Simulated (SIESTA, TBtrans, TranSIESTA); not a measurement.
**Green-function transport: 2 W atoms in a Ga chain**

Wanted: T(E) and the current-voltage curve of 2 W atoms in a Ga chain. The current runs along the third cell vector; the first and last atoms are layers of the leads.

Method: PBEsol, numerical atomic orbitals (DZP), PseudoDojo norm-conserving files converted to PSML; Green functions with half-infinite leads, in the first sound run; inputs show where later runs differ, in SIESTA 5.4.2, TranSIESTA 5.4.2 and TBtrans 5.4.2.

## 1. The starting structure

The cell holds 12 atoms: 10 Ga and 2 W. Cell: a = 9.000 Å, b = 9.000 Å, c = 29.901 Å, α = 90.0°, β = 90.0°, γ = 90.0°. Regions: left electrode layer, 3 atoms (3 Ga); scattering region, 6 atoms (4 Ga and 2 W); right electrode layer, 3 atoms (3 Ga). Vacuum lies along a and b. The structure's axis is c.

Structure file:

```xyz
12
Lattice="9.0000 0.0000 0.0000 0.0000 9.0000 0.0000 0.0000 0.0000 29.9010" Properties=species:S:1:pos:R:3
Ga    4.5000    4.5000    1.2750
Ga    4.5000    4.5000    3.8250
Ga    4.5000    4.5000    6.3750
Ga    4.5000    4.5000    8.9250
Ga    4.5000    4.5000   11.4750
W     4.5000    4.5000   13.8255
W     4.5000    4.5000   16.0755
Ga    4.5000    4.5000   18.4260
Ga    4.5000    4.5000   20.9760
Ga    4.5000    4.5000   23.5260
Ga    4.5000    4.5000   26.0760
Ga    4.5000    4.5000   28.6260
```

## 2. Bulk run of the lead

The half-infinite leads enter through self-energies, which come from the Hamiltonian of one bulk principal layer. This run also gives the lead's Fermi level, to which the junction is matched.

ELEC.fdf

```
SystemLabel ELEC
NumberOfAtoms 3
NumberOfSpecies 2
%block ChemicalSpeciesLabel
  1 31 Ga
  2 74 W
%endblock ChemicalSpeciesLabel
LatticeConstant 1.0 Ang
%block LatticeVectors
  9.000000 0.000000 0.000000
  0.000000 9.000000 0.000000
  0.000000 0.000000 7.650000
%endblock LatticeVectors
AtomicCoordinatesFormat Ang
%block AtomicCoordinatesAndAtomicSpecies
  4.500000 4.500000 1.275000 1
  4.500000 4.500000 3.825000 1
  4.500000 4.500000 6.375000 1
%endblock AtomicCoordinatesAndAtomicSpecies
XC.Functional GGA
XC.Authors PBEsol
PAO.BasisSize DZP
PAO.EnergyShift 0.01 Ry
PAO.SplitNorm 0.15
Mesh.Cutoff 300 Ry
ElectronicTemperature 300 K
Spin non-polarized
MaxSCFIterations 200
SCF.MustConverge true
SCF.DM.Tolerance 0.0001
SCF.H.Tolerance 0.001 eV
SCF.Mixer.Method Pulay
SCF.Mixer.Weight 0.1
SCF.Mixer.History 10
WriteMullikenPop 1
%block kgrid.MonkhorstPack
  1 0 0 0.0
  0 1 0 0.0
  0 0 40 0.0
%endblock kgrid.MonkhorstPack
Diag.ParallelOverK true
TS.HS.Save true
TS.DE.Save true
```

Started as:

```bash
$ OMP_NUM_THREADS=1 mpirun -n 4 siesta ELEC.fdf > main.lead.out
```

The log of the run:

```text
[set-up: chosen lines alone; mixer, timer, moment and ruler lines and repeats of a warning are left out throughout]
                           *  WELCOME TO SIESTA  *
reinit: Reading from file ELEC.fdf
reinit: System Label: ELEC
Semicore shell(s) with 10 electrons included in the valence for Ga
Semicore shell(s) with  8 electrons included in the valence for W
%block PAO.Basis                 # Define Basis set
# WARNING: This information might be incomplete!
Ga                    4                    # Species label, number of l-shells
 n=4   0   2                         # n, l, Nzeta
   5.738      4.126
   1.000      1.000
 n=4   1   2                         # n, l, Nzeta
   7.890      5.801
   1.000      1.000
 n=3   2   1                         # n, l, Nzeta
   3.094
   1.000
 n=4   2   1                         # n, l, Nzeta
   7.890
   1.000
W                     5                    # Species label, number of l-shells
 n=5   0   1                         # n, l, Nzeta
   2.777
   1.000
 n=6   0   2                         # n, l, Nzeta
   6.655      4.917
   1.000      1.000
 n=5   1   1                         # n, l, Nzeta
   3.293
   1.000
 n=6   1   1                         # n, l, Nzeta
   6.655
   1.000
 n=5   2   2                         # n, l, Nzeta
   5.635      3.909
   1.000      1.000
%endblock PAO.Basis
siesta: System type = chain
initatomlists: Number of atoms, orbitals, and projectors:      3    54    54
redata: Spin configuration                          = none
redata: Mesh Cutoff                                 =   300.0000 Ry
redata: Max. number of SCF Iter                     =      200
Total number of electrons:    39.000000
siesta: k-grid: Number of k-points = 21
Attempting to read DM from file... Failed...
InitMesh: MESH = 96 x 96 x 80 = 737280
InitMesh: Mesh cutoff (required, used) =   300.000   302.245 Ry
[...]
iscf     Eharris(eV)        E_KS(eV)     FreeEng(eV)     dDmax    Ef(eV) dHmax(eV)
   scf:    1    -6226.409647    -6224.299552    -6224.311872  0.975829 -3.331627  2.491953
   scf:    2    -6224.356730    -6224.328525    -6224.340666  0.011547 -3.392627  2.136076
   scf:    3    -6224.450667    -6224.396192    -6224.408215  0.048967 -3.710464  0.280241
   scf:    4    -6224.393117    -6224.395229    -6224.407976  0.015808 -3.789129  0.279267
   scf:    5    -6224.399761    -6224.397812    -6224.409736  0.008381 -3.707860  0.012118
   scf:    6    -6224.397823    -6224.397817    -6224.409736  0.000331 -3.707064  0.015863
   scf:    7    -6224.397753    -6224.397786    -6224.409743  0.000217 -3.709897  0.006689
   scf:    8    -6224.397734    -6224.397760    -6224.409744  0.000155 -3.711864  0.000196
   scf:    9    -6224.397760    -6224.397760    -6224.409744  0.000002 -3.711887  0.000146
SCF Convergence by DM+H criterion
max |DM_out - DM_in|         :     0.0000017724
max |H_out - H_in|      (eV) :     0.0001457020
SCF cycle converged after 9 iterations
[...]
siesta: E_KS(eV) =            -6224.3978
[...]
Max    0.000210    constrained
[...]
siesta: Final energy (eV):
siesta:  Band Struct. =    -610.689709
siesta:       Kinetic =    5134.827870
siesta:       Hartree =    4595.735252
siesta:         Edftu =       0.000000
siesta:       Eso     =       0.000000
siesta:    Ext. field =       0.000000
siesta:         Exch. =   -1591.849531
siesta:         Corr. =     -94.514666
siesta:     Bulk bias =       0.000000
siesta:   Exch.-corr. =   -1686.364196
siesta:  Ion-electron =  -13847.617077
siesta:       Ion-ion =    -420.979608
siesta:       Ekinion =       0.000000
siesta: D3 dispersion =       0.000000
siesta:         Total =   -6224.397760
siesta:         Fermi =      -3.711887
[...]
WARNING: BASIS_ENTHALPY and BASIS_HARRIS_ENTHALPY files are deprecated. They will be removed in future releases.
[...]
Mulliken Atomic Populations:
Atom #   charge [q] valence [e]  Species
     1     0.000000   13.000000  Ga
     2    -0.000001   13.000001  Ga
     3     0.000000   13.000000  Ga
--------------------
 Total     0.000000
[...]
Job completed
Job completed
```

It took 5 s on 4 MPI ranks of Arm Neoverse V1, shared host; peak memory 0.78 GiB.

This step gave:

- free energy: -6224.4097 eV
- Fermi energy: -3.712 eV
- orbitals: 54
- largest coupling past the next principal layer: 9.33e-13 eV

SIESTA lists orbital radii in bohr. The longest on the lead's atoms, 7.89 bohr, is 4.18 Å, so two such orbitals overlap up to 8.35 Å; the nearest atoms of layers two apart are 10.20 Å apart. The projectors of the pseudopotentials let the Hamiltonian reach a little farther than the overlap.

A principal layer may touch only the next one. The stored Hamiltonian's elements past the next layer are 9.3e-13 eV at most, small enough to leave out.

## 3. Self-consistent junction, 0 V

This step: PBEsol, numerical atomic orbitals (DZP), PseudoDojo norm-conserving files converted to PSML; open system by non-equilibrium Green functions (TranSIESTA 5.4.2).

Now the junction itself. A periodic cycle gives a start, then the density is found from Green functions with open boundaries, summed on a complex contour that starts below the deepest valence shell.

DEV.fdf

```
SystemLabel DEV
NumberOfAtoms 12
NumberOfSpecies 2
%block ChemicalSpeciesLabel
  1 31 Ga
  2 74 W
%endblock ChemicalSpeciesLabel
LatticeConstant 1.0 Ang
%block LatticeVectors
  9.000000 0.000000 0.000000
  0.000000 9.000000 0.000000
  0.000000 0.000000 29.901000
%endblock LatticeVectors
AtomicCoordinatesFormat Ang
%block AtomicCoordinatesAndAtomicSpecies
  4.500000 4.500000 1.275000 1
  4.500000 4.500000 3.825000 1
  4.500000 4.500000 6.375000 1
  4.500000 4.500000 8.925000 1
  4.500000 4.500000 11.475000 1
  4.500000 4.500000 13.825500 2
  4.500000 4.500000 16.075500 2
  4.500000 4.500000 18.426000 1
  4.500000 4.500000 20.976000 1
  4.500000 4.500000 23.526000 1
  4.500000 4.500000 26.076000 1
  4.500000 4.500000 28.626000 1
%endblock AtomicCoordinatesAndAtomicSpecies
XC.Functional GGA
XC.Authors PBEsol
PAO.BasisSize DZP
PAO.EnergyShift 0.01 Ry
PAO.SplitNorm 0.15
Mesh.Cutoff 300 Ry
ElectronicTemperature 300 K
Spin non-polarized
MaxSCFIterations 200
SCF.MustConverge true
SCF.DM.Tolerance 0.002
SCF.H.Tolerance 0.03 eV
TS.SCF.DM.Tolerance 0.0001
TS.SCF.H.Tolerance 2.205e-04 Ry
SCF.Mixer.Method Pulay
SCF.Mixer.Weight 0.1
SCF.Mixer.History 10
WriteMullikenPop 1
%block kgrid.MonkhorstPack
  1 0 0 0.0
  0 1 0 0.0
  0 0 6 0.0
%endblock kgrid.MonkhorstPack
%block TS.Elecs
  Left
  Right
%endblock TS.Elecs
%block TS.Elec.Left
  HS ELEC.TSHS
  DM-init bulk
  chemical-potential Left
  semi-inf-direction -A3
  electrode-position 1
  bulk true
  Eta 0.0001 eV
  Out-of-core true
  tbt.Out-of-core false
%endblock TS.Elec.Left
%block TS.Elec.Right
  HS ELEC.TSHS
  DM-init bulk
  chemical-potential Right
  semi-inf-direction +A3
  electrode-position end -1
  bulk true
  Eta 0.0001 eV
  Out-of-core true
  tbt.Out-of-core false
%endblock TS.Elec.Right
%block TS.ChemPots
  Left
  Right
%endblock TS.ChemPots
%block TS.ChemPot.Left
  mu V/2
  contour.eq
    begin
      C-Left
      T-Left
    end
%endblock TS.ChemPot.Left
%block TS.Contour.C-Left
  part circle
  from -100.0 eV + V/2 to -10 kT + V/2
  points 40
  method g-legendre
%endblock TS.Contour.C-Left
%block TS.Contour.T-Left
  part tail
  from prev to inf
  points 10
  method g-fermi
%endblock TS.Contour.T-Left
%block TS.ChemPot.Right
  mu -V/2
  contour.eq
    begin
      C-Right
      T-Right
    end
%endblock TS.ChemPot.Right
%block TS.Contour.C-Right
  part circle
  from -100.0 eV - V/2 to -10 kT - V/2
  points 40
  method g-legendre
%endblock TS.Contour.C-Right
%block TS.Contour.T-Right
  part tail
  from prev to inf
  points 10
  method g-fermi
%endblock TS.Contour.T-Right
TS.Elecs.Neglect.Principal true
TS.Contours.Eq.Pole 2.5 eV
%block TS.Contours.nEq
  neq
%endblock TS.Contours.nEq
%block TS.Contour.nEq.neq
  part line
  from -|V|/2 - 5 kT to |V|/2 + 5 kT
  delta 0.02 eV
  method mid-rule
%endblock TS.Contour.nEq.neq
SaveElectrostaticPotential true
DM.UseSaveDM true
SolutionMethod transiesta
TS.Voltage 0 eV
TS.SCF.dQ.Converge false
TS.Contours.nEq.Eta 0.005 eV
```

Started as:

```bash
$ OMP_NUM_THREADS=1 mpirun -n 4 siesta DEV.fdf > main.scf0.out
```

The log of the run:

```text
[set-up: chosen lines alone; mixer, timer, moment and ruler lines and repeats of a warning are left out throughout]
                           *  WELCOME TO SIESTA  *
reinit: Reading from file DEV.fdf
reinit: System Label: DEV
Semicore shell(s) with 10 electrons included in the valence for Ga
Semicore shell(s) with  8 electrons included in the valence for W
# WARNING: This information might be incomplete!
siesta: System type = chain
initatomlists: Number of atoms, orbitals, and projectors:     12   218   244
redata: Spin configuration                          = none
redata: Mesh Cutoff                                 =   300.0000 Ry
redata: Max. number of SCF Iter                     =      200
Total number of electrons:   158.000000
siesta: k-grid: Number of k-points = 4
ts: Voltage                                         =    0.0000 Volts
ts: Electronic temperature                          =  300.000000 K
ts: Solution method                                 =    BTD
ts:           >> Electrodes <<
ts: >> Left
ts:   Semi-infinite direction for electrode         = negative wrt. E3
ts:   Chemical shift                                =    0.000000 eV
ts:   Electronic temperature                        =  300.000000 K
ts:   Bulk H, S in electrode region                 =    T
ts: >> Right
ts:   Semi-infinite direction for electrode         = positive wrt. E3
ts:   Chemical shift                                =    0.000000 eV
ts:   Electronic temperature                        =  300.000000 K
ts:   Bulk H, S in electrode region                 =    T
ts:            >> Residual contour <<
ts:    Number of poles                              =   16
ts:          >> Equilibrium contour <<
 Left principal cell is extending out with 64 elements:
    Atom 3 connects with atom 1
    Orbital 52 connects with orbital 16
    Hamiltonian value: |H(52,124)|@R=2 =  0.933E-12 eV
    Overlap          :  S(52,124)|@R=2 =   0.00
 Right principal cell is extending out with 64 elements:
    Atom 1 connects with atom 3
    Orbital 16 connects with orbital 52
    Hamiltonian value: |H(16,214)|@R=-2 =  0.933E-12 eV
    Overlap          :  S(16,214)|@R=-2 =   0.00
Attempting to read DM, EDM from TSDE file... Failed...
Attempting to read DM from file... Failed...
transiesta: Initialization run using siesta
InitMesh: MESH = 96 x 96 x 320 = 2949120
InitMesh: Mesh cutoff (required, used) =   300.000   314.456 Ry
[...]
iscf     Eharris(eV)        E_KS(eV)     FreeEng(eV)     dDmax    Ef(eV) dHmax(eV)
   scf:    1   -24631.979901   -24782.397887   -24782.431810  1.076916 -3.070969 56.362471
   scf:    2   -23154.349218   -24404.563157   -24404.569911  2.400778 -5.572073130.398815
   scf:    3   -24988.020819   -24838.495678   -24838.554097  1.259138 -3.561605 24.258208
   scf:    4   -24799.422852   -24820.656680   -24820.708251  0.069870 -3.611327 33.538330
   scf:    5   -24034.019833   -24640.585137   -24640.614943  1.323436 -2.733226 90.561140
   scf:    6   -24746.239146   -24695.483260   -24695.529281  0.054396 -2.819479 78.671497
   scf:    7   -24791.920278   -24846.534544   -24846.569661  1.089849 -3.446040  9.045101
   scf:    8   -24754.501698   -24820.573576   -24820.599512  0.265174 -3.272877 31.894396
   scf:    9   -24580.110403   -24726.542648   -24726.653013  0.864509 -2.905486 69.066055
   scf:   10   -24840.230314   -24852.290891   -24852.339710  0.816744 -3.502618  8.482704
   scf:   11   -24851.163519   -24853.131019   -24853.183850  0.096384 -3.493794 10.990860
   scf:   12   -24856.707665   -24855.523390   -24855.574100  0.048166 -3.525338  6.892717
[... 37 further cycles ...]
ts-scf:    5   -28879.402184   -28879.321504   -28879.321504  0.011683 -3.780080  0.262420
ts-q:         D        E1        C1        E2        C2         dQ
ts-q:    79.182    38.178     0.818    38.178     0.818 -0.336E-02
ts-scf:    6   -28879.217352   -28879.270727   -28879.270727  0.005321 -3.780080  0.035179
ts-q:    79.192    38.178     0.817    38.178     0.817  0.308E-02
ts-scf:    7   -28879.260903   -28879.266084   -28879.266084  0.004430 -3.780080  0.170307
ts-q:    79.189    38.178     0.817    38.178     0.817  0.640E-03
ts-scf:    8   -28879.250547   -28879.258400   -28879.258400  0.001825 -3.780080  0.125008
ts-q:    79.162    38.178     0.818    38.178     0.818 -0.246E-01
ts-scf:    9   -28879.093104   -28879.180134   -28879.180134  0.011179 -3.780080  0.332925
ts-q:    79.171    38.178     0.817    38.178     0.817 -0.167E-01
ts-scf:   10   -28879.232465   -28879.206742   -28879.206742  0.005753 -3.780080  0.112894
ts-q:    79.233    38.178     0.818    38.178     0.818  0.464E-01
ts-scf:   11   -28879.652084   -28879.438711   -28879.438711  0.015083 -3.780080  0.610047
ts-q:    79.189    38.178     0.817    38.178     0.817  0.106E-02
ts-scf:   12   -28879.100247   -28879.273904   -28879.273904  0.010917 -3.780080  0.082179
ts-q:    79.175    38.178     0.817    38.178     0.817 -0.127E-01
ts-scf:   13   -28879.167313   -28879.221458   -28879.221458  0.003429 -3.780080  0.080881
ts-q:    79.182    38.178     0.817    38.178     0.817 -0.539E-02
ts-scf:   14   -28879.276955   -28879.249113   -28879.249113  0.001886 -3.780080  0.008555
ts-q:    79.181    38.178     0.817    38.178     0.817 -0.631E-02
ts-scf:   15   -28879.242035   -28879.245602   -28879.245602  0.000248 -3.780080  0.002387
ts-q:    79.181    38.178     0.817    38.178     0.817 -0.615E-02
ts-scf:   16   -28879.246819   -28879.246206   -28879.246206  0.000043 -3.780080  0.000273
SCF Convergence by DM+H criterion
max |DM_out - DM_in|         :     0.0000432446
max |H_out - H_in|      (eV) :     0.0002726068
     Q(TS) - Q(dev)          :    -0.0061468470
SCF cycle converged after 16 iterations
[...]
siesta: E_KS(eV) =           -24858.7309
[...]
Max    5.797866    constrained
[...]
Max    5.797866    constrained
[...]
transiesta: Charge distribution, target =    158.00000
Total charge                  [Q]  :    157.99385
Device                        [D]  :     79.18149
Left                          [E1] :    38.17787
Left                 / device [C1] :     0.81725
Right                         [E2] :    38.17787
Right                / device [C2] :     0.81725
Other                         [O]  :      0.82213
Excess charge                [dQ]  : -6.14685E-03
[...]
siesta: Final energy (eV):
siesta:  Band Struct. =   -2911.616138
siesta:       Kinetic =   18233.613764
siesta:       Hartree =   18306.460256
siesta:         Edftu =       0.000000
siesta:       Eso     =       0.000000
siesta:    Ext. field =       0.000000
siesta:         Exch. =   -6134.248837
siesta:         Corr. =    -377.467621
siesta:     Bulk bias =       0.000000
siesta:   Exch.-corr. =   -6511.716458
siesta:  Ion-electron =  -53513.752615
siesta:       Ion-ion =   -1373.335834
siesta:       Ekinion =       0.000000
siesta: D3 dispersion =       0.000000
siesta:         Total =  -24858.730887
ts:         E-dN  =       0.000000
ts:     Band Stru =   -1693.145962
ts:       Kinetic =    7967.280260
ts:      Ion-elec =  -47267.934430
ts:         Total =  -28879.246206
siesta:         Fermi =      -3.780080
siesta: Atomic forces (eV/Ang):
siesta:      1   -0.000000   -0.000000    0.002587
siesta:      2   -0.000000   -0.000000   -0.024767
siesta:      3   -0.000000    0.000000   -0.003077
siesta:      4    0.000000    0.000000    0.220146
siesta:      5   -0.000000    0.000000   -2.371826
siesta:      6   -0.000000    0.000000    5.797858
siesta:      7    0.000000   -0.000000   -5.797866
siesta:      8    0.000000   -0.000000    2.371837
siesta:      9   -0.000000    0.000000   -0.220143
siesta:     10    0.000000   -0.000000    0.003073
siesta:     11    0.000000    0.000000    0.024766
siesta:     12   -0.000000    0.000000   -0.002588
siesta: ----------------------------------------
siesta:    Tot    0.000000    0.000000    0.000000
[...]
WARNING: BASIS_ENTHALPY and BASIS_HARRIS_ENTHALPY files are deprecated. They will be removed in future releases.
[...]
Mulliken Atomic Populations:
Atom #   charge [q] valence [e]  Species
     1     0.000000   13.000000  Ga
     2    -0.001263   13.001263  Ga
     3     0.003706   12.996294  Ga
     4     0.001298   12.998702  Ga
     5    -0.174091   13.174091  Ga
     6     0.173423   13.826577  W
     7     0.173422   13.826578  W
     8    -0.174093   13.174093  Ga
     9     0.001300   12.998700  Ga
    10     0.003706   12.996294  Ga
    11    -0.001263   13.001263  Ga
    12     0.000000   13.000000  Ga
--------------------
 Total     0.006147
[...]
dhscf: Vacuum level (max, mean) =    0.049582    0.005047 eV
[...]
Job completed
Job completed
```

It took 65 s on 4 MPI ranks; peak memory 1.2 GiB.

This step gave:

```yaml
orbitals: 218
excess_charge_of_the_open_region: -0.00615 e
```

The open region is not held to a fixed charge; it ends 0.0062 electron under neutrality, which is small. The largest force on an atom between the electrode layers and over 3 Å from them is 5.8 eV/Å, so this geometry lies far from its minimum at this level.

(Part 1 of 4 ends here.)

[Logs are printed without paths, hosts, clocks, repeated set-up lines and the standing remarks that a program may print on its own settings, such as how far it seeks lower states.]

[Hosts, paths, dates, database ids (printed as entryN), source tags and the programs' standing remarks are cut or masked in the printed files.]

[The hand estimate by Mott's formula is printed only where it lies within 25 % of the full integral.]
